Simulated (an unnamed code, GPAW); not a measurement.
# Cutoff, mesh and smearing for S/Cu(111), part 2 of 3

Wanted: a convergence study on the slab S/Cu(111).

GPAW 26.7.0 and the unnamed code; unnamed-code plane waves; slab in vacuum with a dipole correction, relaxation; PAW set soft_1 (the session's first sound run).

So far, upper work function (eV): step 2 (relaxation) 5.45.

## 3. The slab's potential

With the geometry fixed, the planar mean of the potential gives the vacuum level on each side.

This step: GPAW, PAW setups; slab in vacuum (GPAW 26.7.0).

Contents of run.py:

```python
import json
import numpy as np
from ase import Atoms
from gpaw import GPAW, PW

slab = Atoms(
    ['Cu', 'Cu', 'Cu', 'Cu', 'Cu', 'Cu', 'Cu', 'Cu', 'Cu', 'Cu', 'Cu', 'Cu', 'Cu', 'Cu', 'Cu', 'Cu', 'S', 'S'],
    positions=[
        [-0.00000, 0.00000, 9.00000],
        [1.27633, 0.73689, 11.08423],
        [2.55266, 1.47989, 13.16720],
        [-0.00000, -0.02607, 15.23775],
        [1.27633, 2.21066, 9.00000],
        [2.55266, 2.94755, 11.08423],
        [3.82898, 3.67833, 13.18287],
        [1.27633, 2.23713, 15.31456],
        [2.55266, 0.00000, 9.00000],
        [3.82898, 0.73689, 11.08423],
        [5.10531, 1.47989, 13.16720],
        [2.55266, -0.02607, 15.23775],
        [3.82898, 2.21066, 9.00000],
        [5.10531, 2.94755, 11.08423],
        [6.38164, 3.67833, 13.18287],
        [3.82898, 2.23713, 15.31456],
        [2.55266, 1.30154, 17.05047],
        [5.10531, 1.30154, 17.05047]],
    cell=[[5.10531, 0.0, 0.0], [2.55266, 4.42133, 0.0], [0.0, 0.0, 26.25785]],
    pbc=[True, True, False])

slab.calc = GPAW(mode=PW(400), xc='PBE', kpts={'size': (7, 7, 1), 'gamma': True},
                 occupations={'name': 'fermi-dirac', 'width': 0.1}, nbands='160%',
                 convergence={'density': 1e-05}, maxiter=200,
                 poissonsolver={'dipolelayer': 'xy'},
                 symmetry={'tolerance': 1e-3}, txt='slab.txt')
result = {}
energy = slab.get_potential_energy()
fermi = slab.calc.get_fermi_level()
v = slab.calc.get_electrostatic_potential().mean((0, 1)) - fermi
n = slab.calc.get_pseudo_density().mean((0, 1))
L = slab.cell[2, 2]
z = np.arange(len(v)) * L / len(v)
low, high = slab.positions[:, 2].min(), slab.positions[:, 2].max()
below, above = np.interp([low - 6.8, high + 6.8], z, v)
slopes = [np.interp(x, z, np.gradient(v, z)) for x in (low - 6.8, high + 6.8)]
eps = np.array([[slab.calc.get_eigenvalues(k, s) for k in range(len(slab.calc.get_ibz_k_points()))]
                for s in range(slab.calc.get_number_of_spins())]) - fermi
top, bottom = eps[eps < 0].max(), eps[eps > 0].min()
dipole = slab.get_dipole_moment()[2]
print(f'energy {energy:.4f} eV, Fermi level {fermi:.4f} eV, dipole {dipole:.5f} e A')
print(f'potential 6.8 A off the faces, from the Fermi level: lower {below:.4f} eV, upper {above:.4f} eV')
print(f'slope of the potential there: lower {slopes[0]:.5f}, upper {slopes[1]:.5f} eV/A')
print(f'nearest levels on the mesh: {top:.4f} and {bottom:.4f} eV')
print('magnetic moment', round(slab.get_magnetic_moment(), 3))
result.update(energy=energy, fermi=fermi, dipole=dipole, below=below, above=above, slopes=slopes, edges=[top, bottom],
              z=z.tolist(), v=v.tolist(), n=n.tolist(), positions=slab.positions.tolist(),
              forces=slab.get_forces(apply_constraint=False).tolist(), moments=slab.get_magnetic_moments().tolist())
json.dump(result, open('result.json', 'w'))
```

The run is started by

```sh
$ OMP_NUM_THREADS=1 OPENBLAS_NUM_THREADS=1 python run.py
```

The program printed:

```text
energy -62.2817 eV, Fermi level -0.2260 eV, dipole -0.08215 e A
potential 6.8 A off the faces, from the Fermi level: lower 4.7996 eV, upper 5.4627 eV
slope of the potential there: lower -0.00014, upper 0.00013 eV/A
nearest levels on the mesh: -0.0163 and 0.0067 eV
magnetic moment 0.0
```

This step gave:

```yaml
dipole_along_the_normal: -0.08215 e·Å
levels_nearest_the_fermi_level_on_the_mesh: -0.01629, 0.006729 eV from the Fermi level
upper_work_function: 5.463 eV
lower_work_function: 4.800 eV
```

The electrostatic potential energy of an electron (without an applied field's), less the Fermi level, planar mean oscillates, so the rows of the table below give means over windows of 2.1 Å about each position, cut where the curve ends. Its maxima inside the range that stand out by 2 % of the span (Å: eV): 10.1: -0.0347, 12.1: -0.00145, 14.2: 0.0776, 16.3: -1.10. Its minima: 9.0: -18.9, 11.1: -19.0, 13.1: -18.9, 15.2: -19.0, 17.0: -13.1.

The electrostatic potential energy of an electron (without an applied field's), less the Fermi level, planar mean by z; means over each step:

```csv
z (Å),"electrostatic potential energy of an electron (without an applied field's), less the Fermi level, planar mean (eV)"
1.05,4.83
3.15,4.80
5.25,4.79
7.35,3.11
9.45,-7.94
11.55,-8.04
13.65,-7.96
15.75,-8.84
17.85,-1.01
19.95,5.45
22.05,5.46
24.15,5.46
```

The pseudo valence density, planar mean oscillates, so the rows of the table below give means over windows of 2.1 Å about each position, cut where the curve ends. Its maxima inside the range that stand out by 2 % of the span (Å: e/Å³): 9.0: 2.41, 11.1: 2.39, 13.2: 2.37, 15.3: 2.35. Its minima: 10.1: 0.241, 12.2: 0.243, 14.3: 0.242.

Table of pseudo valence density, planar mean by z; means over each step:

| z (Å) | pseudo valence density, planar mean (e/Å³) |
| --- | --- |
| 3.15 | 0 |
| 5.25 | 2.8e-4 |
| 7.35 | 0.0694 |
| 9.45 | 0.929 |
| 11.55 | 0.930 |
| 13.65 | 0.929 |
| 15.75 | 0.940 |
| 17.85 | 0.167 |
| 19.95 | 9.1e-4 |
| 22.05 | 0 |

Force by atom:

```
atom  x (eV/Å)  y (eV/Å)  z (eV/Å)   size
 Cu1     0.000    -0.029    -0.043  0.052
 Cu2     0.000    -0.012     0.027  0.030
 Cu3     0.000    -0.003     0.006  0.006
 Cu4     0.000    -0.032    -0.002  0.032
 Cu5     0.000     0.034    -0.046  0.057
 Cu6     0.000     0.009    -0.047  0.048
 Cu7     0.000     0.001    -0.005  0.005
 Cu8     0.000     0.028    -0.021  0.035
 Cu9     0.000    -0.029    -0.043  0.052
Cu10     0.000    -0.012     0.027  0.030
Cu11     0.000    -0.003     0.006  0.006
Cu12     0.000    -0.032    -0.002  0.032
Cu13     0.000     0.034    -0.046  0.057
Cu14     0.000     0.009    -0.047  0.048
Cu15     0.000     0.001    -0.005  0.005
Cu16     0.000     0.028    -0.021  0.035
 S17     0.000     0.005     0.131  0.131
 S18     0.000     0.005     0.131  0.131
```

The potential is flat to 1.4e-4 eV/Å where it is read, so the vacuum is wide enough. The geometry is the other program's minimum; here the largest force on a free atom is 0.13 eV/Å.

## 4. Cutoff 200

The cutoff limits how sharply the smooth valence waves can vary, which tells mostly near the atoms.

Edit run.py of step 3 so:

```diff
@@ -29,3 +29,3 @@
 
-slab.calc = GPAW(mode=PW(400), xc='PBE', kpts={'size': (7, 7, 1), 'gamma': True},
+slab.calc = GPAW(mode=PW(200), xc='PBE', kpts={'size': (7, 7, 1), 'gamma': True},
                  occupations={'name': 'fermi-dirac', 'width': 0.1}, nbands='160%',
```

The program printed:

```text
energy -24.8710 eV, Fermi level -0.3449 eV, dipole -0.09709 e A
potential 6.8 A off the faces, from the Fermi level: lower 4.9076 eV, upper 5.6880 eV
slope of the potential there: lower -0.01191, upper 0.01164 eV/A
nearest levels on the mesh: -0.0038 and 0.0390 eV
magnetic moment 0.0
```

The run finished. A setting was moved off its sound value on purpose, so it serves as a test and not as the result.

The fault put into the input: a cutoff under that of the base run: the energy of the cell lies 37 eV from the base value (ecut = 200).

The two runs compared:

```
                     quantity   this run  sound run  difference
dipole along the normal (e·Å)  -0.097095  -0.082153     -0.0149
     upper work function (eV)     5.6880     5.4627       0.225
     lower work function (eV)     4.9076     4.7996       0.108
```

The two runs differ clearly in the dipole along the normal: -0.0971 e·Å against -0.0822 e·Å.

## 5. Cutoff 300

The cutoff limits how sharply the smooth valence waves can vary, which tells mostly near the atoms.

Edit run.py of step 4 so:

```diff
@@ -29,3 +29,3 @@
 
-slab.calc = GPAW(mode=PW(200), xc='PBE', kpts={'size': (7, 7, 1), 'gamma': True},
+slab.calc = GPAW(mode=PW(300), xc='PBE', kpts={'size': (7, 7, 1), 'gamma': True},
                  occupations={'name': 'fermi-dirac', 'width': 0.1}, nbands='160%',
```

The program printed:

```text
energy -59.8293 eV, Fermi level -0.2209 eV, dipole -0.07845 e A
potential 6.8 A off the faces, from the Fermi level: lower 4.8131 eV, upper 5.4517 eV
slope of the potential there: lower 0.00047, upper 0.00018 eV/A
nearest levels on the mesh: -0.0136 and 0.0073 eV
magnetic moment 0.0
```

The run finished. A setting was moved off its sound value on purpose, so it serves as a test and not as the result.

The fault put into the input: a cutoff under that of the base run: the energy of the cell lies 2.5 eV from the base value (ecut = 300).

The two runs compared:

| quantity | this run | sound run | difference |
| --- | --- | --- | --- |
| dipole along the normal (e·Å) | -0.078448 | -0.082153 | 0.00371 |
| upper work function (eV) | 5.4517 | 5.4627 | -0.0110 |
| lower work function (eV) | 4.8131 | 4.7996 | 0.0136 |

## 6. Cutoff 700: ecut = 700

The cutoff limits how sharply the smooth valence waves can vary, which tells mostly near the atoms.

Edit run.py of step 5 so:

```diff
@@ -29,3 +29,3 @@
 
-slab.calc = GPAW(mode=PW(300), xc='PBE', kpts={'size': (7, 7, 1), 'gamma': True},
+slab.calc = GPAW(mode=PW(700), xc='PBE', kpts={'size': (7, 7, 1), 'gamma': True},
                  occupations={'name': 'fermi-dirac', 'width': 0.1}, nbands='160%',
```

The program printed:

```text
energy -64.6149 eV, Fermi level -0.2248 eV, dipole -0.08288 e A
potential 6.8 A off the faces, from the Fermi level: lower 4.7926 eV, upper 5.4614 eV
slope of the potential there: lower 0.00001, upper -0.00002 eV/A
nearest levels on the mesh: -0.0169 and 0.0069 eV
magnetic moment 0.0
```

This step gave:

* dipole along the normal: -0.08288 e·Å
* levels nearest the Fermi level on the mesh: -0.01687, 0.006866 eV from the Fermi level
* upper work function: 5.461 eV
* lower work function: 4.793 eV

Electrostatic potential energy of an electron (without an applied field's), less the Fermi level, planar mean against z:

```
z (Å)  electrostatic potential energy of an electron (without an applied field's), less the Fermi level, planar mean (eV)
  0.0                                                                                                                5.13
  0.5                                                                                                                4.79
  1.0                                                                                                                4.79
  1.5                                                                                                                4.79
  2.0                                                                                                                4.79
  2.5                                                                                                                4.79
  3.0                                                                                                                4.79
  3.5                                                                                                                4.79
  4.0                                                                                                                4.79
  4.5                                                                                                                4.79
  5.0                                                                                                                4.79
  5.5                                                                                                                4.79
  6.0                                                                                                                4.77
  6.5                                                                                                                4.72
  7.0                                                                                                                4.54
  7.5                                                                                                                3.89
  8.0                                                                                                                1.55
  8.5                                                                                                               -7.00
  9.0                                                                                                               -18.9
  9.5                                                                                                               -7.06
 10.0                                                                                                             -0.0475
 10.5                                                                                                               -5.15
 11.0                                                                                                               -18.5
 11.5                                                                                                               -9.71
 12.0                                                                                                              -0.328
 12.5                                                                                                               -3.19
 13.0                                                                                                               -16.8
 13.5                                                                                                               -12.5
 14.0                                                                                                               -1.01
 14.5                                                                                                               -1.63
 15.0                                                                                                               -14.2
 15.5                                                                                                               -15.8
 16.0                                                                                                               -2.94
 16.5                                                                                                               -2.77
 17.0                                                                                                               -12.9
 17.5                                                                                                               -3.17
 18.0                                                                                                                3.51
 18.5                                                                                                                5.08
 19.0                                                                                                                5.39
 19.5                                                                                                                5.45
 20.0                                                                                                                5.46
 20.5                                                                                                                5.46
 21.0                                                                                                                5.46
 21.5                                                                                                                5.46
 22.0                                                                                                                5.46
 22.5                                                                                                                5.46
 23.0                                                                                                                5.46
 23.5                                                                                                                5.46
 24.0                                                                                                                5.46
 24.5                                                                                                                5.46
 25.0                                                                                                                5.46
 25.5                                                                                                                5.46
 26.0                                                                                                                5.36
```

The pseudo valence density, planar mean oscillates, so the rows of the table below give means over windows of 2.11 Å about each position, cut where the curve ends. Its maxima inside the range that stand out by 2 % of the span (Å: e/Å³): 9.1: 2.33, 11.0: 2.37, 13.1: 2.40, 15.2: 2.38, 16.7: 0.355. Its minima: 10.0: 0.240, 12.2: 0.241, 14.3: 0.240, 16.2: 0.302.

Pseudo valence density, planar mean against z; means over each step:

```csv
z (Å),"pseudo valence density, planar mean (e/Å³)"
3.17,0
5.28,3.0e-4
7.39,0.0775
9.50,0.929
11.61,0.930
13.72,0.928
15.83,0.929
17.94,0.153
20.05,6.7e-4
22.16,0
```

Force by atom:

```
atom  x (eV/Å)  y (eV/Å)  z (eV/Å)   size
 Cu1     0.000    -0.029    -0.051  0.058
 Cu2     0.000    -0.012     0.026  0.029
 Cu3     0.000    -0.002     0.006  0.006
 Cu4     0.000    -0.038     0.000  0.038
 Cu5     0.000     0.034    -0.053  0.063
 Cu6     0.000     0.008    -0.049  0.050
 Cu7     0.000     0.000    -0.002  0.002
 Cu8     0.000     0.031    -0.015  0.035
 Cu9     0.000    -0.029    -0.051  0.058
Cu10     0.000    -0.012     0.026  0.029
Cu11     0.000    -0.002     0.006  0.006
Cu12     0.000    -0.038     0.000  0.038
Cu13     0.000     0.034    -0.053  0.063
Cu14     0.000     0.008    -0.049  0.050
Cu15     0.000     0.000    -0.002  0.002
Cu16     0.000     0.031    -0.015  0.035
 S17     0.000     0.007     0.138  0.138
 S18     0.000     0.007     0.138  0.138
```

The upper face's work function is 5.461 eV, against 5.463 eV in the first plane-wave PBE run at this geometry.

## 7. K mesh 2×2

The mesh in the plane samples the bands: a metal's Fermi level needs it dense, and band edges must lie on it.

Edit run.py of step 6 so:

```diff
@@ -29,3 +29,3 @@
 
-slab.calc = GPAW(mode=PW(700), xc='PBE', kpts={'size': (7, 7, 1), 'gamma': True},
+slab.calc = GPAW(mode=PW(400), xc='PBE', kpts={'size': (2, 2, 1), 'gamma': True},
                  occupations={'name': 'fermi-dirac', 'width': 0.1}, nbands='160%',
```

The program printed:

```text
energy -60.5199 eV, Fermi level -0.3823 eV, dipole -0.08734 e A
potential 6.8 A off the faces, from the Fermi level: lower 5.0148 eV, upper 5.7198 eV
slope of the potential there: lower -0.00014, upper -0.00003 eV/A
nearest levels on the mesh: -0.0395 and 0.1338 eV
magnetic moment 0.0
```

The run finished with changed settings (kpts = [2, 2]); it serves as a test.

Side by side:

```
                     quantity   this run  sound run  difference
dipole along the normal (e·Å)  -0.087343  -0.082153    -0.00519
     upper work function (eV)     5.7198     5.4627       0.257
     lower work function (eV)     5.0148     4.7996       0.215
```

The two runs differ clearly in the dipole along the normal: -0.0873 e·Å against -0.0822 e·Å.

## 8. K mesh 4×4

The mesh in the plane samples the bands: a metal's Fermi level needs it dense, and band edges must lie on it.

Edit run.py of step 7 so:

```diff
@@ -29,3 +29,3 @@
 
-slab.calc = GPAW(mode=PW(400), xc='PBE', kpts={'size': (2, 2, 1), 'gamma': True},
+slab.calc = GPAW(mode=PW(400), xc='PBE', kpts={'size': (4, 4, 1), 'gamma': True},
                  occupations={'name': 'fermi-dirac', 'width': 0.1}, nbands='160%',
```

The program printed:

```text
energy -62.2723 eV, Fermi level -0.2179 eV, dipole -0.09803 e A
potential 6.8 A off the faces, from the Fermi level: lower 4.7252 eV, upper 5.5157 eV
slope of the potential there: lower -0.00014, upper 0.00013 eV/A
nearest levels on the mesh: -0.0367 and 0.0446 eV
magnetic moment 0.0
```

The run finished with changed settings (kpts = [4, 4]); it serves as a test.

Side by side:

| quantity | this run | sound run | difference |
| --- | --- | --- | --- |
| dipole along the normal (e·Å) | -0.098028 | -0.082153 | -0.0159 |
| upper work function (eV) | 5.5157 | 5.4627 | 0.0529 |
| lower work function (eV) | 4.7252 | 4.7996 | -0.0744 |

One result that differs is the dipole along the normal, -0.0980 e·Å against -0.0822 e·Å.

[end of part 2 of 3]

[Logs are printed without paths, hosts, clocks, repeated set-up lines and the standing remarks that a program may print on its own settings, such as how far it seeks lower states.]

[Hosts, paths, dates, database ids (printed as entryN), source tags and the programs' standing remarks are cut or masked in the printed files.]
